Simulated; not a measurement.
# Transmission past a defect: W wire along [110], 5 atoms a period, Au in place of one W

Aim: how much does this defect scatter, and at which energies?

Calculated with an electronic-structure code; DFT PBE, plane waves, PAW; relaxation of a wire's period, in the first sound run; inputs show where later runs differ.

Report form: the programs' logs are mostly left out.

### 1. The structure

The cell holds 5 atoms: 5 W. Cell: a = 9.970 Å, b = 9.042 Å, c = 4.483 Å, α = 90.0°, β = 90.0°, γ = 90.0°. Vacuum lies along a and b. The structure's axis is c.

Coordinates:

```cif
data_structure
_symmetry_space_group_name_H-M 'P 1'
_symmetry_Int_Tables_number 1
_cell_length_a 9.9700
_cell_length_b 9.0420
_cell_length_c 4.4831
_cell_angle_alpha 90.000
_cell_angle_beta 90.000
_cell_angle_gamma 90.000
_cell_volume 404.14
loop_
_atom_site_label
_atom_site_type_symbol
_atom_site_fract_x
_atom_site_fract_y
_atom_site_fract_z
_atom_site_occupancy
W1 W 0.50000 0.37602 0.00000 1
W2 W 0.65898 0.62392 0.00000 1
W3 W 0.34102 0.37602 0.50000 1
W4 W 0.50000 0.62392 0.50000 1
W5 W 0.65898 0.37602 0.50000 1
```

### 2. The relaxed wire

Band widths follow the bond lengths, so the wire is relaxed first. The atoms and the third cell vector are free; the box across stays fixed as vacuum. A Fermi-Dirac smearing is set since the result may be a metal. The pressure printed is a third of the stress's trace over the whole box, vacuum included; only the stress along the axis is relaxed.

Input file input.yaml:

```yaml
crystal:
  lattice:
    - [9.97, 0.0, 0.0]
    - [0.0, 9.042, 0.0]
    - [0.0, 0.0, 4.4830569927]
  atoms:
    - { symbol: W, position: [0.5, 0.376023004, 0.0] }
    - { symbol: W, position: [0.658976931, 0.62392485, 0.0] }
    - { symbol: W, position: [0.341023069, 0.376023004, 0.5] }
    - { symbol: W, position: [0.5, 0.62392485, 0.5] }
    - { symbol: W, position: [0.658976931, 0.376023004, 0.5] }
kpoints:
  mp_grid: { grid: [1, 1, 18] }
scf:
  occupations: { method: fermi_dirac, width: 0.05 }
hamiltonian:
  xc: pbe
relax:
  cell: { fix: [a, b, alpha, beta, gamma] }
  max_steps: 60
```

The run is started by

```
$ dft run input.yaml --threads 4 --pin off --max-ram 16384MiB --backend cpu --events-out ev --progress --plain --runs-dir out
```

It took 2 min on 4 threads of Arm Neoverse V1, shared host; peak memory 0.78 GiB.

Step by step (22 of 30):

```
step  energy less that of the first step (eV)  largest force component (eV/Å)  pressure (GPa)  volume (Å³)
   1                                   0.0000                          4.3273           -7.82       404.14
   2                                  -2.8993                          1.6405           -1.36       396.16
   4                                  -3.3763                          1.4813            1.46       374.26
   5                                  -3.5448                          0.3459            0.02       381.81
   7                                  -3.5540                          0.0615            0.16       382.45
   8                                  -3.5543                          0.0660            0.17       382.56
   9                                  -3.5549                          0.1042            0.06       382.45
  11                                  -3.5661                          0.0265            0.05       382.52
  12                                  -3.5671                          0.1543           -0.17       382.55
  13                                  -3.5822                          0.0506            0.01       382.23
  15                                  -3.5885                          0.0615            0.01       382.30
  16                                  -3.5919                          0.2465           -0.23       382.02
  18                                  -3.5969                          0.1128           -0.12       381.93
  19                                  -3.6011                          0.0598           -0.06       382.00
  20                                  -3.6039                          0.1869           -0.25       381.98
  22                                  -3.6028                          0.3703           -0.46       380.82
  23                                  -3.6086                          0.1271            0.01       381.16
  24                                  -3.6096                          0.0335           -0.02       381.36
  26                                  -3.6099                          0.0752           -0.10       381.83
  27                                  -3.6101                          0.0095           -0.02       381.77
  29                                  -3.6102                          0.0063           -0.02       381.69
 30*                                  -3.6086                          0.0064           -0.02       381.69
```

Relaxation steps marked * repeat the geometry before them on a plane-wave basis chosen anew for their cell, so energy and pressure can jump there. Other such steps can lie between the rows shown. Relaxation steps 4, 14, 17, 22, 26 were tried and not accepted.

The run keeps the 2 symmetry operations that it works with, so distortions that break them were not tested.

```
cell as run  before  after  change
      c (Å)   4.483  4.234  -5.6 %
```

The atoms that moved most (Å, along periodic axes as changes of fractional coordinates times the final cell, across vacuum about the mean position):

```
atom      dx      dy     dz  length
  W2   0.304  -1.278  0.000   1.314
  W3   0.086   1.275  0.000   1.278
  W4   0.782  -0.117  0.000   0.791
  W5  -0.674  -0.272  0.000   0.727
  W1  -0.498   0.392  0.000   0.634
```

Numbers from this step:

```yaml
energy_at_zero_smearing: -51909.6127 eV
cell_length_along_the_wire: 4.234 Å
```

The cell's length comes to 4.234 Å with spin left out.

### 3. Bands of the perfect wire

This step: DFT PBE, plane waves, PAW; channels and complex bands of a perfect wire.

At the relaxed period the Bloch states of the perfect wire are found at each energy: those that move forward count the open channels, and those that decay describe how a disturbance dies away inside the wire itself. An energy step of 0.035 eV is under the 0.039 eV that the program asks for its thermal average at 300 K.

Input file input.yaml:

```yaml
crystal:
  lattice:
    - [9.97, 0.0, 0.0]
    - [0.0, 9.042, 0.0]
    - [0.0, 0.0, 4.2340338506]
  atoms:
    - { symbol: W, position: [0.450002829, 0.419408874, 0.0] }
    - { symbol: W, position: [0.689473792, 0.482532143, 0.0] }
    - { symbol: W, position: [0.349677814, 0.517040271, 0.5] }
    - { symbol: W, position: [0.578456359, 0.611020908, 0.5] }
    - { symbol: W, position: [0.591366136, 0.345916517, 0.5] }
kpoints:
  mp_grid: { grid: [1, 1, 19] }
scf:
  occupations: { method: fermi_dirac, width: 0.05 }
hamiltonian:
  xc: pbe
output:
  transmission:
    e_range: [-1.26, 1.26]
    de: 0.035
    kmesh: [1, 1]
    reduced_basis: true
    leads: [[0, 0]]
basis:
  ecutwfc: "350 eV"
```

Wall time 98 s (4 threads); peak memory 1.3 GiB; 5.8 min of CPU time.

Numbers from this step:

```
energy at zero smearing                                  : -51909.6022 eV
channels at the energy nearest the Fermi level, one spin : 3
conductance of the lead as this run defines it           : 1.908 G₀
band gap                                                 : 0 eV
```

Table of open channels of the lead, one spin by energy, zero at the Fermi level:

energy (eV), open channels of the lead, one spin and a bar:
```
    -1.26       2.00 ###############
    -1.19       2.00 ###############
    -1.08       1.00 ########
    -1.01       1.00 ########
    -0.91       1.00 ########
    -0.84       3.00 ######################
    -0.73       3.00 ######################
    -0.67       0.00 
    -0.56       0.00 
    -0.49       0.00 
    -0.39       1.00 ########
    -0.32       2.00 ###############
    -0.21       4.00 ##############################
    -0.14       2.00 ###############
    -0.04       2.00 ###############
     0.00       3.00 ######################
     0.04       1.00 ########
     0.14       2.00 ###############
     0.21       2.00 ###############
     0.32       2.00 ###############
     0.39       2.00 ###############
     0.49       2.00 ###############
     0.56       1.00 ########
     0.67       2.00 ###############
     0.73       1.00 ########
     0.84       1.00 ########
     0.91       2.00 ###############
     1.01       2.00 ###############
     1.08       2.00 ###############
     1.19       2.00 ###############
     1.26       2.00 ###############
```

The slowest values at each energy, most degenerate partners merged, listed up to 1.5 1/Å. The Im kz of the slowest decaying states by energy, zero at the Fermi level:

```
energy (eV)  decay 1 (Å⁻¹)  decay 2 (Å⁻¹)  decay 3 (Å⁻¹)  decay 4 (Å⁻¹)
     -1.190         0.0537         0.0603          0.141          0.176
     -1.085         0.0152         0.0813          0.141          0.200
     -1.015         0.0349          0.110          0.137          0.213
     -0.910         0.0270          0.127          0.130          0.231
     -0.805          0.108          0.140          0.244          0.399
     -0.700        0.00756         0.0636          0.142          0.250
     -0.595         0.0614         0.0765          0.137          0.245
     -0.490         0.0593         0.0988          0.113          0.126
     -0.385         0.0108         0.0228          0.115          0.116
     -0.315         0.0689         0.0711          0.117          0.131
     -0.210         0.0754         0.0822          0.300          0.333
     -0.105         0.0720         0.0908          0.281          0.350
      0.000         0.0450          0.122          0.252          0.267
      0.105        0.00989         0.0825          0.146          0.149
      0.210          0.126          0.161          0.168          0.284
      0.315          0.143          0.175          0.181          0.285
      0.385          0.136          0.175          0.187          0.267
      0.490         0.0563          0.165          0.192          0.197
      0.595         0.0634          0.126          0.147          0.187
      0.700          0.117          0.131          0.155          0.169
      0.805          0.126          0.131          0.138          0.148
      0.910          0.115          0.131          0.166          0.215
      1.015          0.101          0.136          0.142          0.156
      1.085          0.117          0.156          0.176          0.183
      1.190          0.143          0.163          0.185          0.193
```

By hand: the program gives 1.6403 × 10^14 S/m² over the cell's cross-section of 90.15 Å² = 9.015 × 10^-19 m², so one cell conducts 1.479 × 10^-4 S. Divided by G0 = 2e²/h = 7.748 × 10^-5 S this is 1.91 G0, a resistance of 6.76 kΩ.

At the computed energy nearest the Fermi level there are 3 channels a spin, and the thermal average gives 1.91 G₀.

### 4. Relaxation of the scattering region

This step: DFT PBE, plane waves, PAW; relaxation of a junction in a wire, ends held.

System of this step: W wire along [110], 5 atoms a period, Au in place of one W. The cell holds 35 atoms: 34 W and 1 Au. Its edges and angles: a = 9.970 Å, b = 9.042 Å, c = 29.638 Å, α = 90.0°, β = 90.0°, γ = 90.0°. Regions: held atoms, 20 atoms (20 W); free atoms, 15 atoms (14 W and 1 Au). Vacuum lies along a and b. The structure's axis is c.

15 atoms at the defect are free to relax, while 20 stay where the perfect wire has them, so that the ends still repeat as a lead. The cutoff is set under the files' recommended one to save time.

Input file input.yaml:

```yaml
crystal:
  lattice:
    - [9.97, 0.0, 0.0]
    - [0.0, 9.042, 0.0]
    - [0.0, 0.0, 29.6382369545]
  atoms:
    - { symbol: W, position: [0.450002829, 0.419408874, 0.0] }
    - { symbol: W, position: [0.689473792, 0.482532143, 0.0] }
    - { symbol: W, position: [0.349677814, 0.517040271, 0.071428571] }
    - { symbol: W, position: [0.578456359, 0.611020908, 0.071428571] }
    - { symbol: W, position: [0.591366136, 0.345916517, 0.071428571] }
    - { symbol: W, position: [0.450002829, 0.419408874, 0.142857143] }
    - { symbol: W, position: [0.689473792, 0.482532143, 0.142857143] }
    - { symbol: W, position: [0.349677814, 0.517040271, 0.214285714] }
[... 23 atom lines left out ...]
    - { symbol: W, position: [0.689473792, 0.482532143, 0.857142857] }
    - { symbol: W, position: [0.349677814, 0.517040271, 0.928571429] }
    - { symbol: W, position: [0.578456359, 0.611020908, 0.928571429] }
    - { symbol: W, position: [0.591366136, 0.345916517, 0.928571429] }
magnetization:
  spin_polarized: true
kpoints:
  mp_grid: { grid: [1, 1, 1] }
scf:
  occupations: { method: fermi_dirac, width: 0.1 }
hamiltonian:
  xc: pbe
relax:
  constraints:
    - { sites: [0, 1, 2, 3, 4, 5, 6, 7, 8, 9, 25, 26, 27, 28, 29, 30, 31, 32, 33, 34] }
  f_tol: 0.06
  max_steps: 35
basis:
  ecutwfc: "350 eV"
```

It took 12 min on 4 threads; peak memory 3.5 GiB; 48 min of CPU time.

Step by step (22 of 28):

```
step  energy less that of the first step (eV)  largest force component (eV/Å)
   1                                   0.0000                          5.2648
   2                                  -0.8617                          1.3122
   4                                  -1.4526                          0.5654
   5                                  -1.8055                          0.7143
   6                                  -2.1779                          0.9879
   7                                  -2.6332                          1.3605
   9                                  -3.0951                          1.0282
  10                                  -3.1641                          1.1530
  11                                  -3.2878                          0.2994
  13                                  -3.3638                          0.1265
  14                                  -3.3994                          0.1172
  15                                  -3.4404                          0.1534
  16                                  -3.4875                          0.2298
  18                                  -3.6044                          0.2110
  19                                  -3.6590                          0.2059
  20                                  -3.6934                          0.3267
  22                                  -3.7164                          0.1254
  23                                  -3.7305                          0.1019
  24                                  -3.7441                          0.1732
  25                                  -3.7499                          0.1001
  27                                  -3.7487                          0.1872
  28                                  -3.7534                          0.0270
```

Relaxation steps 21, 27 were tried and not accepted.

The atoms that moved most (Å):

```
atom      dx      dy      dz  length
Au20  -0.581  -2.664   0.011   2.727
 W23   0.477  -1.329  -0.606   1.537
 W13   0.449  -1.283   0.625   1.496
 W21   0.702  -1.094  -0.586   1.425
 W16   0.653  -1.055   0.664   1.407
 W14   0.204  -0.703   0.918   1.174
 W24   0.206  -0.690  -0.864   1.125
 W17   0.516  -0.825   0.371   1.042
```

This step gave:

| Item | Value |
| --- | --- |
| energy at zero smearing | -366135.9842 eV |

The largest force component on a free atom ends at 0.027 eV/Å, under the limit of 0.06. Au ends nearest to W at 2.71 Å and W at 2.71 Å. 12 atoms of the wire itself, hydrogen apart, moved by over 0.45 Å, up to 1.54 Å.

(Continued in part 2 of 2.)

[Logs are printed without paths, hosts, clocks, repeated set-up lines and the standing remarks that a program may print on its own settings, such as how far it seeks lower states.]

[Hosts, paths, dates, database ids (printed as entryN), source tags and the programs' standing remarks are cut or masked in the printed files.]
